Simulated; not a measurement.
# Simulated STM of Pb(111)-c(4x2)-Ce surface alloy

Aim: Tersoff-Hamann images and vacuum spectra of Pb(111)-c(4x2)-Ce surface alloy.

Method: plane-wave DFT, LDA, built-in PAW, in the first sound run; inputs show where later runs differ.

### 1. The structure

The cell holds 16 atoms: 15 Pb and 1 Ce. Cell: a = 7.000 Å, b = 6.062 Å, c = 26.802 Å, α = 90.0°, β = 90.0°, γ = 90.0°. Vacuum lies along c.

### 2. Relaxing the slab

The structure is relaxed first, because levels and dipoles at a surface follow the positions of the outer atoms.

Contents of input.yaml:

```yaml
crystal:
  lattice:
    - [7.0003571337, 0.0, 0.0]
    - [0.0, 6.0624871134, 0.0]
    - [0.0, 0.0, 26.8016514975]
  atoms:
    - { symbol: Pb, position: [0.0, 0.0, 0.3171446357] }
    - { symbol: Pb, position: [0.25, 0.5, 0.3171446357] }
    - { symbol: Pb, position: [0.5, 0.0, 0.3171446357] }
    - { symbol: Pb, position: [0.75, 0.5, 0.3171446357] }
    - { symbol: Pb, position: [0.0, 0.66666667, 0.4237755212] }
    - { symbol: Pb, position: [0.25, 0.16666667, 0.4237755212] }
    - { symbol: Pb, position: [0.5, 0.66666667, 0.4237755212] }
    - { symbol: Pb, position: [0.75, 0.16666667, 0.4237755212] }
    - { symbol: Pb, position: [0.0, 0.33333333, 0.5304064067] }
    - { symbol: Pb, position: [0.25, 0.83333333, 0.5304064067] }
    - { symbol: Pb, position: [0.5, 0.33333333, 0.5304064067] }
    - { symbol: Pb, position: [0.75, 0.83333333, 0.5304064067] }
    - { symbol: Pb, position: [0.0, 0.0, 0.6370372922] }
    - { symbol: Pb, position: [0.25, 0.5, 0.6370372922] }
    - { symbol: Pb, position: [0.5, 0.0, 0.6370372922] }
    - { symbol: Ce, position: [0.75, 0.5, 0.6828553643] }
kpoints:
  mp_grid: { grid: [4, 5, 1] }
hamiltonian:
  xc: lda
scf:
  occupations: { method: fermi_dirac, width: 0.1 }
  convergence: { dr2_threshold: 1.0e-08 }
efield:
  axis: 3
  dipole_correction: true
  ramp_position: 0.97
  ramp_width: 0.06
relax:
  f_tol: 0.015
  max_steps: 90
  constraints: [{ sites: [0, 1, 2, 3, 4, 5, 6, 7] }]
output:
  write_potential: true
  write_density: true
  volumetric_format: npy
```

The run is started by

```sh
> dft run input.yaml --threads 4 --pin off --max-ram 6144MiB --backend cpu --events-out ev --progress --plain --runs-dir out
```

Numbers of over 12 decimals in the logs are rounded to 6 here.

The program printed:

```text
Engine: dft, x86_64-unknown-linux-gnu
Pseudopotentials: kind: paw
Pseudopotential: Pb, paw, valence charge 14, recommended cutoff 420 eV (normal), Pb.paw
Pseudopotential: Ce, paw, valence charge 12, recommended cutoff 420 eV (normal), Ce.paw
Functional definition: SPW92
  exchange = slater_x
  correlation = pw_c
Crystal: 16 atoms, lattice volume = 1137.451 Å³
Basis set: ecut = 420 eV, 22327 PW (Γ)
Bands: 134, of which v1, the nominal top of the filled ones, is band 111 counted from 1 (110 counted from 0)
Symmetry: 2 space group operations
Space group: Pm (ITA 6), of the structure as read, at distance tolerance 1.0e-4 Å
k-points: 9 of 20 (time reversal used)
Non-local potential: Pb, projectors of the file, l = 0: 2, l = 1: 2, l = 2: 2, l = 3: 2
Non-local potential: Ce, projectors of the file, l = 0: 3, l = 1: 2, l = 2: 2, l = 3: 3
PAW form: soft (Blöchl's): semilocal exchange-correlation on the pseudo side does not see the compensation charge
PAW frozen core: Pb, regenerated for the run's functional, and the local potential with it (the file was generated under x = pbe(κ = 0.804, μ = 0.219515), c = pbe(β = 0.066725))
PAW frozen core: Ce, regenerated for the run's functional, and the local potential with it (the file was generated under x = pbe(κ = 0.804, μ = 0.219515), c = pbe(β = 0.066725))
PAW one-centre angular grid: Pb, 590 points (default); XC on 64 Gauss nodes
PAW one-centre angular grid: Ce, 590 points (default); XC on 64 Gauss nodes
Initial density: superposition of atomic densities (neutral atoms: chi_scale 0, normalization atom), corrected by the library's trained network
Initial wavefunctions: pseudopotential atomic-orbital guess
Functional: x = slater, c = lda
SCF iter   1: F=—  HF=-180429.470953 eV  |F-HF|=—  |Δ(HF+E_count)|=         —  Δρ=2.85e-2  dr2=2.04e1  ethr=1.77e-3  p=0.334 e·Å  D=5.32e-2 V/Å  ΔV_dip=-1.43 eV  dr2_dipole=5.22e0  V_vac-E_F(+/−)=2.82/4.24 eV  ⟨swp⟩=6.2  Hψ=4593  notcnv=0
efield: sawtooth ramp at fractional position 0.9700 (set: `efield.ramp_position`, or a place that a band, a saddle search or an elastic batch's reference lends), width 0.0600; the density the first Hamiltonian is built on has a dipole p = 0.334 e·Å; the dipole correction subtracts the counter field D = 5.32e-2 V/Å, which shifts the + side's vacuum level by -1.43 eV against the − side's; the planar-averaged density in the ramp window peaks in size at 2.4e-5 e/Å³
preconditioner: auto → LDOS  [metal: Δε(μ)=0.059 eV  Ē_g=14.346 eV  σ=0.100 eV  W_gap=0.15  n_scr=152 (ndim 8)  ℏωp=16.3 eV  f_vac=0.507  D(μ)=27.76/eV (n_scr^D=168)  β→1.0]
SCF iter   2: F=—  HF=-180429.335894 eV  |F-HF|=—  |Δ(HF+E_count)|=   1.35e-1  Δρ=7.05e-3  dr2=2.00e0  ethr=1.77e-3  p=0.311 e·Å  D=4.94e-2 V/Å  ΔV_dip=-1.32 eV  dr2_dipole=4.78e-1  V_vac-E_F(+/−)=2.71/4.04 eV  ⟨swp⟩=2.0  Hψ=1491  notcnv=0
SCF iter   3: F=—  HF=-180429.527733 eV  |F-HF|=—  |Δ(HF+E_count)|=   1.92e-1  Δρ=1.81e-2  dr2=3.93e0  ethr=9.02e-4  p=0.302 e·Å  D=4.80e-2 V/Å  ΔV_dip=-1.29 eV  dr2_dipole=3.01e-1  V_vac-E_F(+/−)=2.78/4.07 eV  ⟨swp⟩=2.4  Hψ=2415  notcnv=0
SCF iter   4: F=—  HF=-180429.316790 eV  |F-HF|=—  |Δ(HF+E_count)|=   2.11e-1  Δρ=2.72e-3  dr2=1.37e-1  ethr=9.02e-4  p=0.299 e·Å  D=4.76e-2 V/Å  ΔV_dip=-1.28 eV  dr2_dipole=5.99e-2  V_vac-E_F(+/−)=2.71/3.99 eV  ⟨swp⟩=2.0  Hψ=1264  notcnv=0
SCF iter   5: F=—  HF=-180429.300916 eV  |F-HF|=—  |Δ(HF+E_count)|=   1.59e-2  Δρ=1.66e-3  dr2=2.60e-2  ethr=6.17e-5  p=0.309 e·Å  D=4.91e-2 V/Å  ΔV_dip=-1.32 eV  dr2_dipole=2.45e-6  V_vac-E_F(+/−)=2.69/4.01 eV  ⟨swp⟩=2.1  Hψ=2386  notcnv=0
SCF iter   6: F=—  HF=-180429.298641 eV  |F-HF|=—  |Δ(HF+E_count)|=   2.28e-3  Δρ=1.10e-3  dr2=1.56e-2  ethr=1.17e-5  p=0.310 e·Å  D=4.93e-2 V/Å  ΔV_dip=-1.32 eV  dr2_dipole=1.41e-4  V_vac-E_F(+/−)=2.69/4.01 eV  ⟨swp⟩=2.0  Hψ=1242  notcnv=0
SCF iter   7: F=—  HF=-180429.297975 eV  |F-HF|=—  |Δ(HF+E_count)|=   6.66e-4  Δρ=4.44e-4  dr2=3.45e-3  ethr=7.04e-6  p=0.311 e·Å  D=4.95e-2 V/Å  ΔV_dip=-1.33 eV  dr2_dipole=3.59e-5  V_vac-E_F(+/−)=2.69/4.02 eV  ⟨swp⟩=1.0  Hψ=1227  notcnv=0
SCF iter   8: F=—  HF=-180429.298146 eV  |F-HF|=—  |Δ(HF+E_count)|=   1.71e-4  Δρ=2.70e-4  dr2=2.14e-3  ethr=1.55e-6  p=0.312 e·Å  D=4.96e-2 V/Å  ΔV_dip=-1.33 eV  dr2_dipole=7.77e-4  V_vac-E_F(+/−)=2.69/4.01 eV  ⟨swp⟩=2.0  Hψ=1977  notcnv=0
SCF iter   9: F=—  HF=-180429.298158 eV  |F-HF|=—  |Δ(HF+E_count)|=   1.16e-5  Δρ=1.89e-4  dr2=1.01e-3  ethr=9.63e-7  p=0.312 e·Å  D=4.96e-2 V/Å  ΔV_dip=-1.33 eV  dr2_dipole=3.07e-4  V_vac-E_F(+/−)=2.69/4.02 eV  ⟨swp⟩=1.1  Hψ=1207  notcnv=0
SCF iter  10: F=—  HF=-180429.298168 eV  |F-HF|=—  |Δ(HF+E_count)|=   1.03e-5  Δρ=1.25e-4  dr2=2.69e-4  ethr=4.57e-7  p=0.312 e·Å  D=4.97e-2 V/Å  ΔV_dip=-1.33 eV  dr2_dipole=6.02e-5  V_vac-E_F(+/−)=2.69/4.02 eV  ⟨swp⟩=1.3  Hψ=1210  notcnv=0
SCF iter  11: F=—  HF=-180429.298146 eV  |F-HF|=—  |Δ(HF+E_count)|=   2.21e-5  Δρ=3.01e-5  dr2=2.05e-5  ethr=1.21e-7  p=0.312 e·Å  D=4.97e-2 V/Å  ΔV_dip=-1.33 eV  dr2_dipole=4.20e-6  V_vac-E_F(+/−)=2.69/4.02 eV  ⟨swp⟩=1.7  Hψ=1223  notcnv=0
SCF iter  12: F=—  HF=-180429.298148 eV  |F-HF|=—  |Δ(HF+E_count)|=   1.82e-6  Δρ=6.06e-6  dr2=5.35e-7  ethr=9.23e-9  p=0.312 e·Å  D=4.97e-2 V/Å  ΔV_dip=-1.33 eV  dr2_dipole=3.79e-8  V_vac-E_F(+/−)=2.69/4.02 eV  ⟨swp⟩=2.0  Hψ=1519  notcnv=0
SCF iter  13: F=—  HF=-180429.298200 eV  |F-HF|=—  |Δ(HF+E_count)|=   5.25e-5  Δρ=7.96e-6  dr2=1.43e-6  ethr=2.41e-10  p=0.312 e·Å  D=4.97e-2 V/Å  ΔV_dip=-1.33 eV  dr2_dipole=3.17e-7  V_vac-E_F(+/−)=2.69/4.02 eV  ⟨swp⟩=2.0  Hψ=2306  notcnv=0
SCF iter  14: F=—  HF=-180429.298200 eV  |F-HF|=—  |Δ(HF+E_count)|=   4.41e-8  Δρ=2.25e-6  dr2=1.23e-7  ethr=2.41e-10  p=0.312 e·Å  D=4.97e-2 V/Å  ΔV_dip=-1.33 eV  dr2_dipole=3.15e-8  V_vac-E_F(+/−)=2.69/4.02 eV  ⟨swp⟩=1.0  Hψ=1206  notcnv=0
SCF iter  15: F=-180429.298200 eV  HF=-180429.298200 eV  |F-HF|=2.04e-8  |Δ(HF+E_count)|=   2.14e-8  Δρ=5.14e-7  dr2=2.53e-9  ethr=4.50e-12  p=0.312 e·Å  D=4.97e-2 V/Å  ΔV_dip=-1.33 eV  dr2_dipole=4.67e-10  V_vac-E_F(+/−)=2.69/4.02 eV  ⟨swp⟩=8.9  Hψ=8457  notcnv=0
SCF 1 converged in 15 iterations: F = -180429.298200 eV  dr2 = 2.53e-9
  greatest PAW one-centre occupation: 0.979 electrons in one spin orbital (limit 2), on the Pb atom at site 1 (counted from 0), in its partial waves of l = 2
relax step   1: F+E_penalty+E_count = -180429.29820046 eV  Δ(F+E_penalty+E_count) = +0.000e0 eV  max|allowed force component| = 1.586e0 eV/Å  Δτ_max = 0.0000 Å  (15 SCF iters, accepted)
Initial density: handed on by an earlier stage of this run
Initial wavefunctions: those handed on with the density
[...]
relax step  10: F+E_penalty+E_count = -180431.00175730 eV  Δ(F+E_penalty+E_count) = -8.043e-3 eV  max|allowed force component| = 5.409e-2 eV/Å  Δτ_max = 0.1017 Å  (11 SCF iters, accepted)
relax step  11: F+E_penalty+E_count = -180431.00452996 eV  Δ(F+E_penalty+E_count) = -2.773e-3 eV  max|allowed force component| = 1.597e-2 eV/Å  Δτ_max = 0.0406 Å  (9 SCF iters, accepted)
SCF iter   1: F=—  HF=-180431.004707 eV  |F-HF|=—  |Δ(HF+E_count)|=         —  Δρ=1.25e-4  dr2=4.03e-4  ethr=2.96e-5  p=0.082 e·Å  D=1.30e-2 V/Å  ΔV_dip=-0.35 eV  dr2_dipole=6.00e-5  V_vac-E_F(+/−)=3.74/4.08 eV  ⟨swp⟩=2.0  Hψ=1847  notcnv=0
efield: sawtooth ramp at fractional position 0.9700 (set: `efield.ramp_position`, or a place that a band, a saddle search or an elastic batch's reference lends), width 0.0600; the density the first Hamiltonian is built on has a dipole p = 0.082 e·Å; the dipole correction subtracts the counter field D = 1.30e-2 V/Å, which shifts the + side's vacuum level by -0.35 eV against the − side's; the planar-averaged density in the ramp window peaks in size at 3.1e-7 e/Å³
preconditioner: auto → LDOS  [metal: Δε(μ)=0.004 eV  Ē_g=14.587 eV  σ=0.100 eV  W_gap=0.01  n_scr=152 (ndim 8)  ℏωp=16.3 eV  f_vac=0.534  D(μ)=14.92/eV (n_scr^D=72)  β→1.0]
SCF iter   2: F=—  HF=-180431.004695 eV  |F-HF|=—  |Δ(HF+E_count)|=   1.26e-5  Δρ=5.33e-5  dr2=3.45e-5  ethr=1.81e-7  p=0.082 e·Å  D=1.30e-2 V/Å  ΔV_dip=-0.35 eV  dr2_dipole=4.86e-7  V_vac-E_F(+/−)=3.74/4.08 eV  ⟨swp⟩=2.0  Hψ=2373  notcnv=0
SCF iter   3: F=—  HF=-180431.004695 eV  |F-HF|=—  |Δ(HF+E_count)|=   5.71e-7  Δρ=5.58e-5  dr2=2.70e-5  ethr=1.55e-8  p=0.082 e·Å  D=1.30e-2 V/Å  ΔV_dip=-0.35 eV  dr2_dipole=7.38e-7  V_vac-E_F(+/−)=3.74/4.08 eV  ⟨swp⟩=2.0  Hψ=2289  notcnv=0
SCF iter   4: F=—  HF=-180431.004693 eV  |F-HF|=—  |Δ(HF+E_count)|=   2.07e-6  Δρ=3.23e-5  dr2=5.96e-6  ethr=1.22e-8  p=0.082 e·Å  D=1.30e-2 V/Å  ΔV_dip=-0.35 eV  dr2_dipole=1.06e-8  V_vac-E_F(+/−)=3.74/4.08 eV  ⟨swp⟩=2.0  Hψ=2214  notcnv=0
SCF iter   5: F=—  HF=-180431.004739 eV  |F-HF|=—  |Δ(HF+E_count)|=   4.54e-5  Δρ=3.80e-6  dr2=1.08e-7  ethr=2.69e-9  p=0.082 e·Å  D=1.30e-2 V/Å  ΔV_dip=-0.35 eV  dr2_dipole=8.04e-10  V_vac-E_F(+/−)=3.74/4.08 eV  ⟨swp⟩=2.0  Hψ=1885  notcnv=0
SCF iter   6: F=—  HF=-180431.004739 eV  |F-HF|=—  |Δ(HF+E_count)|=   6.75e-8  Δρ=2.00e-6  dr2=3.58e-8  ethr=4.86e-11  p=0.082 e·Å  D=1.30e-2 V/Å  ΔV_dip=-0.35 eV  dr2_dipole=1.70e-10  V_vac-E_F(+/−)=3.74/4.08 eV  ⟨swp⟩=2.0  Hψ=2301  notcnv=0
SCF iter   7: F=-180431.004739 eV  HF=-180431.004739 eV  |F-HF|=7.68e-9  |Δ(HF+E_count)|=   2.76e-9  Δρ=9.38e-7  dr2=5.89e-9  ethr=4.50e-12  p=0.082 e·Å  D=1.30e-2 V/Å  ΔV_dip=-0.35 eV  dr2_dipole=1.35e-10  V_vac-E_F(+/−)=3.74/4.08 eV  ⟨swp⟩=8.0  Hψ=9189  notcnv=0
SCF 12 converged in 7 iterations: F = -180431.004739 eV  dr2 = 5.89e-9
relax step  12: F+E_penalty+E_count = -180431.00473868 eV  Δ(F+E_penalty+E_count) = -2.087e-4 eV  max|allowed force component| = 3.448e-3 eV/Å  Δτ_max = 0.0111 Å  (7 SCF iters, accepted)
NSCF: frozen V_eff on 9 k-points
the band table was solved once a step of the walk had ended and its energy, with any forces and stress, was formed, with the checks that follow a solve (4740 applications of the Hamiltonian). They found nothing against the state; the energy, forces and stress were not computed again (output.eigenvalues in the input reference)
WARN: The output density's exchange-correlation potential varies sharply where the density is thin. Do not read a vacuum level from v_tot or v_xc, or from such a field of the output density. On a cell that repeats whose density bears no net charge and no dipole along the vacuum's axis use v_es (v_loc + v_h of the components); under efield.dipole_correction with no amplitude use v_es + v_field, which holds any externa [...]
SCF converged after 7 iterations
Free energy (F): -180431.004739 eV
Harris-Foulkes:  -180431.004739 eV  (|F-HF|=7.68e-9)
Internal energy: -180430.482702 eV  (E = F + TS)
E sigma→0 (E₀):  -180430.743720 eV
Entropy (-TS):   -0.522037 eV (-32.627 meV/atom)
Fermi energy:    2.399438 eV
Dipole field:    D = 0.012979 V/Å  (p = 0.081585 e·Å, saw-weighted, corrected)
Work function:   Φ+ = 3.7357 eV   Φ− = 4.0835 eV
Levels:          The Fermi level and band energies are counted from a zero that moves with the ramp; work functions are not
--- Per-component energies (eV) ---
  E_band       = -2476.590223
  E_kinetic    = 4708.203392
  E_local      = -181269.173304  (includes V_loc(G=0)·N_el)
  E_nonlocal   = 5276.781048
  E_hartree    = 88037.370751
  E_xc         = -3502.467288
  E_vxc        = -2242.453090  (∫ρ·V_xc dr)
  E_paw        = -156847.337024  (= ΣΔE_a)
  E_vpaw       = -5026.745006  (= ΣTr[D̂ρ^β])
  E_aug_tail   = 0.000690  (compensation charges beyond the density's cutoff)
  E_efield     = 0.000529  (sawtooth field / dipole correction)
  E_vefield    = 2.055461  (∫n·V_field dr)
  E_ewald      = 63166.868858
  E_core_change = -0.730354  (= ΣΔE_core)
  E_smearing   = -0.522037  (= −TS)
  E_closure    = -0.000000  (closes the sum)
  Σ components = -180431.004739   (vs F -180431.004739, Δ=0.00e0)
--- Forces (eV/Å), atoms counted from 1 ---
  atom   1  Pb    -0.02237163    -0.02531794     0.35024387
  atom   2  Pb     0.00000000     0.01532564     0.42719496
  atom   3  Pb     0.02237163    -0.02531794     0.35024387
  atom   4  Pb     0.00000000     0.03237382     0.36582114
  atom   5  Pb    -0.00802606     0.06824317    -0.40196649
  atom   6  Pb     0.00000000    -0.03949545    -0.29652958
  atom   7  Pb     0.00802606     0.06824317    -0.40196649
  atom   8  Pb     0.00000000    -0.09579590    -0.38929930
  atom   9  Pb     0.00002421     0.00311602    -0.00168208
  atom  10  Pb     0.00000000    -0.00274704    -0.00259428
  atom  11  Pb    -0.00002421     0.00311602    -0.00168208
  atom  12  Pb     0.00000000    -0.00044948    -0.00090168
  atom  13  Pb    -0.00138534     0.00263756    -0.00040578
  atom  14  Pb     0.00000000    -0.00344784     0.00202576
  atom  15  Pb     0.00138534     0.00263756    -0.00040578
  atom  16  Ce     0.00000000    -0.00313368     0.00204648
  max |Σ_I F_I| component: 1.43e-4 eV/Å
--- Band table (eV; the first three rows and the last of 9) ---
  k-point 0: bands = [... 107 lower, 1.2141, 1.6261, 1.8813, 2.1835, 2.5040, 2.6108, 2.6875, 2.6905, ... 19 higher]
  k-point 1: bands = [... 107 lower, 1.5244, 1.8471, 2.1066, 2.3651, 2.4871, 2.7044, 2.7160, 2.7329, ... 19 higher]
  k-point 2: bands = [... 107 lower, 1.9541, 2.4027, 2.4488, 2.6223, 2.6772, 2.7328, 2.7341, 2.7739, ... 19 higher]
  k-point 8: bands = [... 107 lower, 1.8210, 2.0183, 2.0439, 2.3451, 2.3606, 2.5054, 2.6519, 2.7051, ... 19 higher]
--- Relaxed structure (12 steps of the walk, 12 accepted, 0 SCFs on fresh bases) ---
  F+E_penalty+E_count = -180431.00473868 eV   max|allowed force component| = 3.448e-3 eV/Å
  atoms:
    - { symbol: Pb, position: [0.0, 0.0, 0.317145] }
    - { symbol: Pb, position: [0.250000, 0.500000, 0.317145] }
    - { symbol: Pb, position: [0.500000, 0.0, 0.317145] }
    - { symbol: Pb, position: [0.750000, 0.500000, 0.317145] }
    - { symbol: Pb, position: [0.0, 0.666667, 0.423776] }
    - { symbol: Pb, position: [0.250000, 0.166667, 0.423776] }
    - { symbol: Pb, position: [0.500000, 0.666667, 0.423776] }
    - { symbol: Pb, position: [0.750000, 0.166667, 0.423776] }
    - { symbol: Pb, position: [0.00686588, 0.324856, 0.527458] }
    - { symbol: Pb, position: [0.250000, 0.827537, 0.533397] }
    - { symbol: Pb, position: [0.493134, 0.324856, 0.527458] }
    - { symbol: Pb, position: [0.750000, 0.852187, 0.528682] }
    - { symbol: Pb, position: [-0.00701774, -0.00083791, 0.630635] }
    - { symbol: Pb, position: [0.250000, 0.504637, 0.631443] }
    - { symbol: Pb, position: [0.507018, -0.00083791, 0.630635] }
    - { symbol: Ce, position: [0.750000, 0.499380, 0.622224] }
```

Run time: 8 min. Hardware: 4 threads of AMD EPYC 7B13 (Zen 3), shared host; peak memory 3.3 GiB; 31 min of CPU time.

This run has no spin polarisation, although Ce can carry a moment.

The steps of the relaxation:

```tsv
step	energy less that of the first step (eV)	largest force component (eV/Å)
1	0.0000	1.5858
2	-0.3375	1.5219
3	-0.6660	1.4360
4	-0.9648	1.3059
5	-1.2208	1.1056
6	-1.4180	0.8231
7	-1.5538	0.6918
8	-1.6524	0.2648
9	-1.6955	0.0927
10	-1.7036	0.0541
11	-1.7063	0.0160
12	-1.7065	0.0034
```

Forces are held to the 2 operations that the run works with; a distortion that breaks them can't arise in this run.

The atoms that moved most (Å):

```tsv
atom	dx	dy	dz	length
Ce16	0.000	-0.004	-1.625	1.625
Pb13	-0.049	-0.005	-0.172	0.179
Pb15	0.049	-0.005	-0.172	0.179
Pb14	0.000	0.028	-0.150	0.153
Pb12	0.000	0.114	-0.046	0.123
Pb9	0.048	-0.051	-0.079	0.106
Pb11	-0.048	-0.051	-0.079	0.106
Pb10	0.000	-0.035	0.080	0.088
```

Numbers from this step:

```
energy at zero smearing        : -180430.7437 eV
work function, upper face      : 3.736 eV
work function, lower face      : 4.084 eV
dipole along the normal        : 0.08158 e·Å
step between the vacuum levels : -0.3478 eV
```

The relaxation took 12 steps and lowered the energy by 1.7 eV; the largest force on the free atoms ends at 0.0034 eV/Å.

The work function of the upper face is 3.74 eV.

(Continued in part 2 of 3.)

[Logs are printed without paths, hosts, clocks, repeated set-up lines and the standing remarks that a program may print on its own settings, such as how far it seeks lower states.]

[Hosts, paths, dates, database ids (printed as entryN), source tags and the programs' standing remarks are cut or masked in the printed files.]
